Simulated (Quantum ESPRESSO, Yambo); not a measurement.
# Quasiparticle gap of InSe (GaSe-type monolayer) in Yambo, part 3 of 3

Wanted: ground state, empty states, screening and self-energy for InSe (GaSe-type monolayer).

Quantum ESPRESSO 7.5 and Yambo 5.3.0; PBE and many-body steps on it, plane waves. Known limits of the many-body steps: not at the basis limit; no spin-orbit coupling.

So far. Step 3 (Bands along the symmetry lines): The gap is 1.386 eV, −0.008 eV from the run before at this level. Step 4 (Empty states on the mesh, 6×6×1 mesh, 123 bands): On this mesh the gap is 1.392 eV.

### 6. Screening and self-energy, 6×6×1 mesh, 123 bands, screening to 88.4 eV

G0W0 replaces the xc potential by the self-energy, built once from these orbitals. Only a window of levels is corrected, while the sums run over the empty bands that the input names.

This step: G0W0 on PBE, plane waves, norm-conserving pseudopotentials.

Input file gw1.in:

```
HF_and_locXC
gw0
dyson
ppa
em1d
rim_cut
rim_w
RandQpts= 3000000
RandGvec= 100 RL
CUTGeo= "slab z"
RandGvecW= 9 RL
EXXRLvcs= 104 Ry
VXCRLvcs= 416 Ry
Chimod= "HARTREE"
% BndsRnXp
 1 | 123 |
%
NGsBlkXp= 6.5 Ry
% LongDrXp
 1 | 1 | 0 |
%
% GbndRnge
 1 | 123 |
%
DysSolver= "n"
ExtendOut
PPAPntXp= 27.21138 eV
% QPkrange
 2 | 2 | 44 | 47 |
 1 | 1 | 44 | 47 |
%
```

Command:

```console
$ OMP_NUM_THREADS=2 mpirun -n 4 yambo -F gw1.in -J gw1 -C gw1 > gw1.log
```

The program printed:

```text
 Yambo, version 5.3.0

 [02] CORE Variables Setup
 =========================

  [... cell, symmetries and grids as in the set-up ...]

  [02.05] Energies & Occupations
  ==============================

  [X] === General ===
  [X] Electronic Temperature                        :  0.000000  0.000000 [eV K]
  [X] Bosonic    Temperature                        :  0.000000  0.000000 [eV K]
  [X] Finite Temperature mode                       : no
  [X] El. density                                   :  0.32727E+24 [cm-3]
  [X] Fermi Level                                   :  0.099045 [eV]

  [X] === Gaps and Widths ===
  [X] Conduction Band Min                           :  1.391947 [eV]
  [X] Valence Band Max                              :  0.000000 [eV]
  [X] Filled Bands                                  :   45
  [X] Empty Bands                                   :   46  123
  [X] Direct Gap                                    :  1.457288 [eV]
  [X] Direct Gap localized at k                     :  1
  [X] Indirect Gap                                  :  1.391947 [eV]
  [X] Indirect Gap between kpts                     :  2  1
  [X] Last valence band width                       :  1.072218 [eV]
  [X] 1st conduction band width                     :  1.446375 [eV]

 [03] Transferred momenta grid and indexing
 ==========================================

 IBZ Q-points                                      :   7
 BZ  Q-points                                      :   36

 K/Q-points units:
 rlu = crystal or reduced units; cc = cartesian coordinates; iku = interal k-units

 Q [1]          [rlu]:  0.000000  0.000000  0.000000
 Q [2]          [rlu]: -0.10595E-16  0.16667       0.0000
 Q [3]          [rlu]: -0.21190E-16  0.33333       0.0000
 Q [4]          [rlu]:  0.31785E-16 -0.50000       0.0000
 Q [5]          [rlu]:  0.166667  0.166667  0.000000
 Q [6]          [rlu]:  0.166667  0.333333  0.000000
 Q [7]          [rlu]:  0.333333  0.333333  0.000000

 [04] Coloumb potential Random Integration (RIM)
 ===============================================

 Performing RIM of v_slab

  [04.01] RIM initialization
  ==========================

  * Diagonal components only detected *

  8 x (sBL volume)        :  0.029703 [a.u.]
  sBZ random points       :  3000000
  Points outside the sBZ  :  24001124
  RL volume               :  0.133662 [a.u.]
  Integrated volume       :  0.133655 [a.u.]

  [04.02] RIM integrals
  =====================

  Gamma point sphere radius             :  0.036752 [a.u.]
  Points outside the sphere             :  2398760
  [Int_sBZ(q=0) 1/q^2]*(Vol_sBZ)^(-1/3) =:  7.586785
                                 should be <:  7.795600

  Summary of Coulomb integrals for non-metallic bands |Q|[au] RIM/Bare

  Q [1] 0.100000E-4 0.973214 * Q [2] 0.156521 1.047072
  Q [5] 0.271103 1.036765 * Q [3] 0.313042 1.030425
  Q [6] 0.414116 1.019239 * Q [4] 0.469563 1.015575
  Q [7] 0.542205 1.011470
  Non-periodic chartesian directions : none
  Optical renormalization            :  35.90480 [au]
  Polarizability dimension           : length

 [05] Coloumb potential CutOffslab
 =================================

 Cut directionsZ
 Slab Cutoff:Z
 Symmetry test passed : yes

 [06] Dipoles
 ============

  [06.01] Setup: observables and procedures
  =========================================

  [WARNING] [x,Vnl] slows the Dipoles computation. To neglect it rename the ns.kb_pp file

 [07] Dynamic Dielectric Matrix (PPA)
 ====================================

 [WR./gw1//ndb.pp]---------------------------------------------------------------
  Brillouin Zone Q/K grids (IBZ/BZ)                :    7   36    7   36
  RL vectors                                       :   38697 [WF]
  Coulomb cutoff potential                         : slab z
  Electronic Temperature                           :  0.000000 [K]
  Bosonic    Temperature                           :  0.000000 [K]
  PPA    diel. fun.  energies                      : Perdew, Burke & Ernzerhof(X)+Perdew, Burke & Ernzerhof(C)
  wavefunctions                                    : Perdew, Burke & Ernzerhof(X)+Perdew, Burke & Ernzerhof(C)
  Global Gauge                                     : length
  X matrix size                                    :   407
  X band range                                     :    1  123
  X e/h energy range                               : -1.000000 -1.000000 [eV]
  X Time ordering                                  : R
  X Hxc Kernel                                     : HARTREE
  X Drude frequency                                :  0.000000  0.000000
  X poles                                          :  100.0000 [o/o]
  RL vectors in the sum                            :   38697
  [r,Vnl] included                                 : yes
  Field direction                                  :  0.707107E-5  0.707107E-5   0.00000
  BZ energy Double Grid                            : no
  BZ energy DbGd points                            : 0
  BZ Q point size factor                           : -1.000000
  X Optical Averaged directions                    : none

 [08] Local Exchange-Correlation + Non-Local Fock
 ================================================

 [VXC] Plane waves :  265847
 [EXS] Plane waves :   33345

 QP @ state[ 1 ] K range:  1  2
 QP @ state[ 1 ] b range:   44   47

 [xc] Functional : Perdew, Burke & Ernzerhof(X)+Perdew, Burke & Ernzerhof(C)
 [xc] LIBXC used to calculate xc functional
  PP Number of Atomic Species                      :  2
  NLCC RL compoments                               :  265847
  PP Number of Atomic Species                      :  2
  NLCC RL compoments                               :  265847

 [xc] E_xc :  -83.40820 [Ha]
      E_xc :  -166.8164 [Ry]

  Local XC kind (lXC) : Perdew, Burke & Ernzerhof(X)+Perdew, Burke & Ernzerhof(C)
  Non-Local XC kind (nlXC) : Hartree-Fock

  Corrections @ K [1] :  [eV]
 <44|nlXC|44> = -16.75753  0.18128E-17 <44|lXC|44> = -14.50830  0.37763E-15
 <45|nlXC|45> = -14.45576  0.10244E-16 <45|lXC|45> = -12.50034  0.000000
 <46|nlXC|46> = -9.127107  0.92389E-18 <46|lXC|46> = -12.19306  0.000000
 <47|nlXC|47> = -7.316414 -0.30739E-17 <47|lXC|47> = -11.04275  0.000000

  Corrections @ K [2] :  [eV]
 <44|nlXC|44> = -16.58252 -0.11020E-16 <44|lXC|44> = -14.22596  0.18882E-15
 <45|nlXC|45> = -14.69880  0.90979E-18 <45|lXC|45> = -12.75099 -0.35403E-16
 <46|nlXC|46> = -9.750457 -0.15293E-17 <46|lXC|46> = -13.22549  0.000000
 <47|nlXC|47> = -6.725367  0.11165E-17 <47|lXC|47> = -10.66267  0.000000

 [09] Dyson equation: Newton solver
 ==================================

  [09.01] RIM-W interpolation
  ===========================

  [WARNING] RIM-W works only for 2D semiconductors with slab cutoff
  Found compatible q grid: 2D
  q_min[ 1 ]:  0.16667      0.96930E-12   0.0000     [rlu]
   0.166667  0.083333  0.000000 [iku]
  q_min[ 2 ]:  0.10595E-16  0.16667       0.0000     [rlu]
   0.94150E-11  0.16667       0.0000     [iku]
  G-vectors :   9
  G-vectors loaded:   63
  Number of interpolated frequencies:  2

  Evaluating coefficients q = 0
  Evaluating coefficients q = 0

  [09.02] RIM-W integrals
  =======================

  8 x (sBL volume)        :  0.029703 [a.u.]
  sBZ random points       :  3000000
  Points outside the sBZ  :  24001124
  RL volume               :  0.133662 [a.u.]
  Integrated volume       :  0.133655 [a.u.]

  [09.03] RIM integrals
  =====================

  Comparison between head Wc = W - v averages: < Wc > [au] RIM-W/RIM

   < -Wc [Q = 1] > 0.274951E-1 0.324913E-4 * < -Wc [Q = 2] > 0.004405 0.004246
   < -Wc [Q = 3] > 0.828268E-3 0.814194E-3 * < -Wc [Q = 4] > 0.289120E-3 0.286246E-3
   < -Wc [Q = 5] > 0.001195 0.001172 * < -Wc [Q = 6] > 0.408675E-3 0.405116E-3
   < -Wc [Q = 7] > 0.199904E-3 0.198987E-3

  Comparison between head Wc = W - v averages: < Wc > [au] RIM-W/RIM

   < -Wc [G = 1,G`=0] > 0.274951E-1 0.324913E-4 * < -Wc [G = 2,G`=0] >-0.001768 0.000000
   < -Wc [G = 3,G`=0] >-0.001768 0.000000 * < -Wc [G = 4,G`=0] >-0.798130E-4  0.00000
   < -Wc [G = 5,G`=0] >-0.798130E-4  0.00000 * < -Wc [G = 6,G`=0] > 0.180376E-3  0.00000
   < -Wc [G = 7,G`=0] > 0.180376E-3  0.00000 * < -Wc [G = 8,G`=0] >-0.138794E-4  0.00000
   < -Wc [G = 9,G`=0] >-0.138794E-4  0.00000

 [10] G0W0 (W PPA)
 =================

 [  GW  ] Bands range     :    1  123
 [GW/PPA] G damping       :  0.100000 [eV]

 QP @ state[ 1 ] K range:  1  2
 QP @ state[ 1 ] b range:   44   47

  Sc/G bands                                       :    1  123
  Sc/G damping                                     :  0.100000 ev
  Sc bands terminator                              : no
  Sx RL components                                 :   33345

  QP @ state[ 1 ] K range                          :  1  2
  QP @ state[ 1 ] b range                          :   44   47
  GF energies kind                                 : Perdew, Burke & Ernzerhof(X)+Perdew, Burke & Ernzerhof(C)
  GF WF`s kind                                     : Perdew, Burke & Ernzerhof(X)+Perdew, Burke & Ernzerhof(C)
  Xs energies kind                                 : Perdew, Burke & Ernzerhof(X)+Perdew, Burke & Ernzerhof(C)
  Xs WF`s kind                                     : Perdew, Burke & Ernzerhof(X)+Perdew, Burke & Ernzerhof(C)

 [14] Game Over & Game summary
```

Numbers from this step:

```
G0W0 gap on the points computed              : 2.729 eV
starting gap on the mesh                     : 1.392 eV
k of the valence top                         : 0, 0.1667, 0
k of the conduction bottom                   : 0, 0, 0
least direct G0W0 gap on the computed points : 2.816 eV
Z at the valence top                         : 0.7725
Z at the conduction bottom                   : 0.7875
```

The gap on the mesh goes from 1.39 eV to 2.73 eV, a correction of +1.34 eV.

Limits: finite bands, cutoff and mesh; no spin-orbit coupling. v1 is the top filled band, c1 the lowest empty one. Levels before and after the correction, in eV, zero at the valence-band top of each column:

```tsv
	conduction bottom	valence top
Kohn-Sham	1.39	0.00
G0W0	2.73	0.00
```

```tsv
	level	energy (eV)
Kohn-Sham	Γ v2	-0.524
Kohn-Sham	Γ v1	-0.065
Kohn-Sham	Γ c1	1.392
Kohn-Sham	Γ c2	2.607
Kohn-Sham	(0 0.167 0) v2	-0.782
Kohn-Sham	(0 0.167 0) v1	0.000
Kohn-Sham	(0 0.167 0) c1	2.303
Kohn-Sham	(0 0.167 0) c2	3.313
G0W0	Γ v2	-0.371
G0W0	Γ v1	-0.087
G0W0	Γ c1	2.729
G0W0	Γ c2	3.889
G0W0	(0 0.167 0) v2	-0.675
G0W0	(0 0.167 0) v1	0.000
G0W0	(0 0.167 0) c1	3.846
G0W0	(0 0.167 0) c2	4.609
```

### 7. Where the time went

Times are wall times on the hardware named with each run, good to a factor of about two.

```tsv
step	time	memory (GiB)
ground state	85 s	2.9
bands along the symmetry lines	38 s	2.5
empty states on the mesh	49 s	2.1
```

### 8. Outcome

- PBE gap: 1.39 eV, indirect
- G0W0 gap on the mesh: 2.73 eV
- GW settings: 6×6×1 mesh, 123 bands, screening to 88.4 eV, Godby-Needs plasmon pole
- known limits: not at the basis limit; no spin-orbit coupling

What this shows: G0W0 moves the gap on the mesh from 1.39 eV to 2.73 eV (+1.34 eV), with Z of 0.77 and 0.79 at the edges. Only 2 of the mesh's irreducible points were corrected, so a valley elsewhere could overtake. The dearest step here is «screening and self-energy». Against experiment, by G0W0@PBE: the direct gap of 2.82 eV lies −0.02 eV from the measured 2.84 ± 0.05 eV (exciton, 300 K, 2019). An exciton line or allowed optical edge lies below the quasiparticle gap by the binding energy; a forbidden edge can push the onset above it. The computed sheet is free-standing; a substrate or cover screens it further and lowers both gap and binding, while the exciton line moves little. The calculation has static nuclei and no excitons; a measured gap holds zero-point and thermal motion, which mostly lowers it. Bands and cutoff are finite, so the gap is not at the basis limit. The miss can reach some tenths of an eV and take either sign; the mesh is an error of its own. In the G0W0 run levels were corrected at 2 k points alone, so a gap called «on the mesh» is the least over those, and an edge elsewhere would be missed. The many-body steps are scalar-relativistic: spin-orbit coupling is not in them.

[Paths, hosts, dates, memory and timing lines, banners, echoed tables and standing remarks are left out of the program output.]

[Logs are printed without paths, hosts, clocks, repeated set-up lines and the standing remarks that a program may print on its own settings, such as how far it seeks lower states.]

[Runs of the session that timed out or met a known fault of the program may be left out.]

[Hosts, paths, dates, database ids (printed as entryN), source tags and the programs' standing remarks are cut or masked in the printed files.]
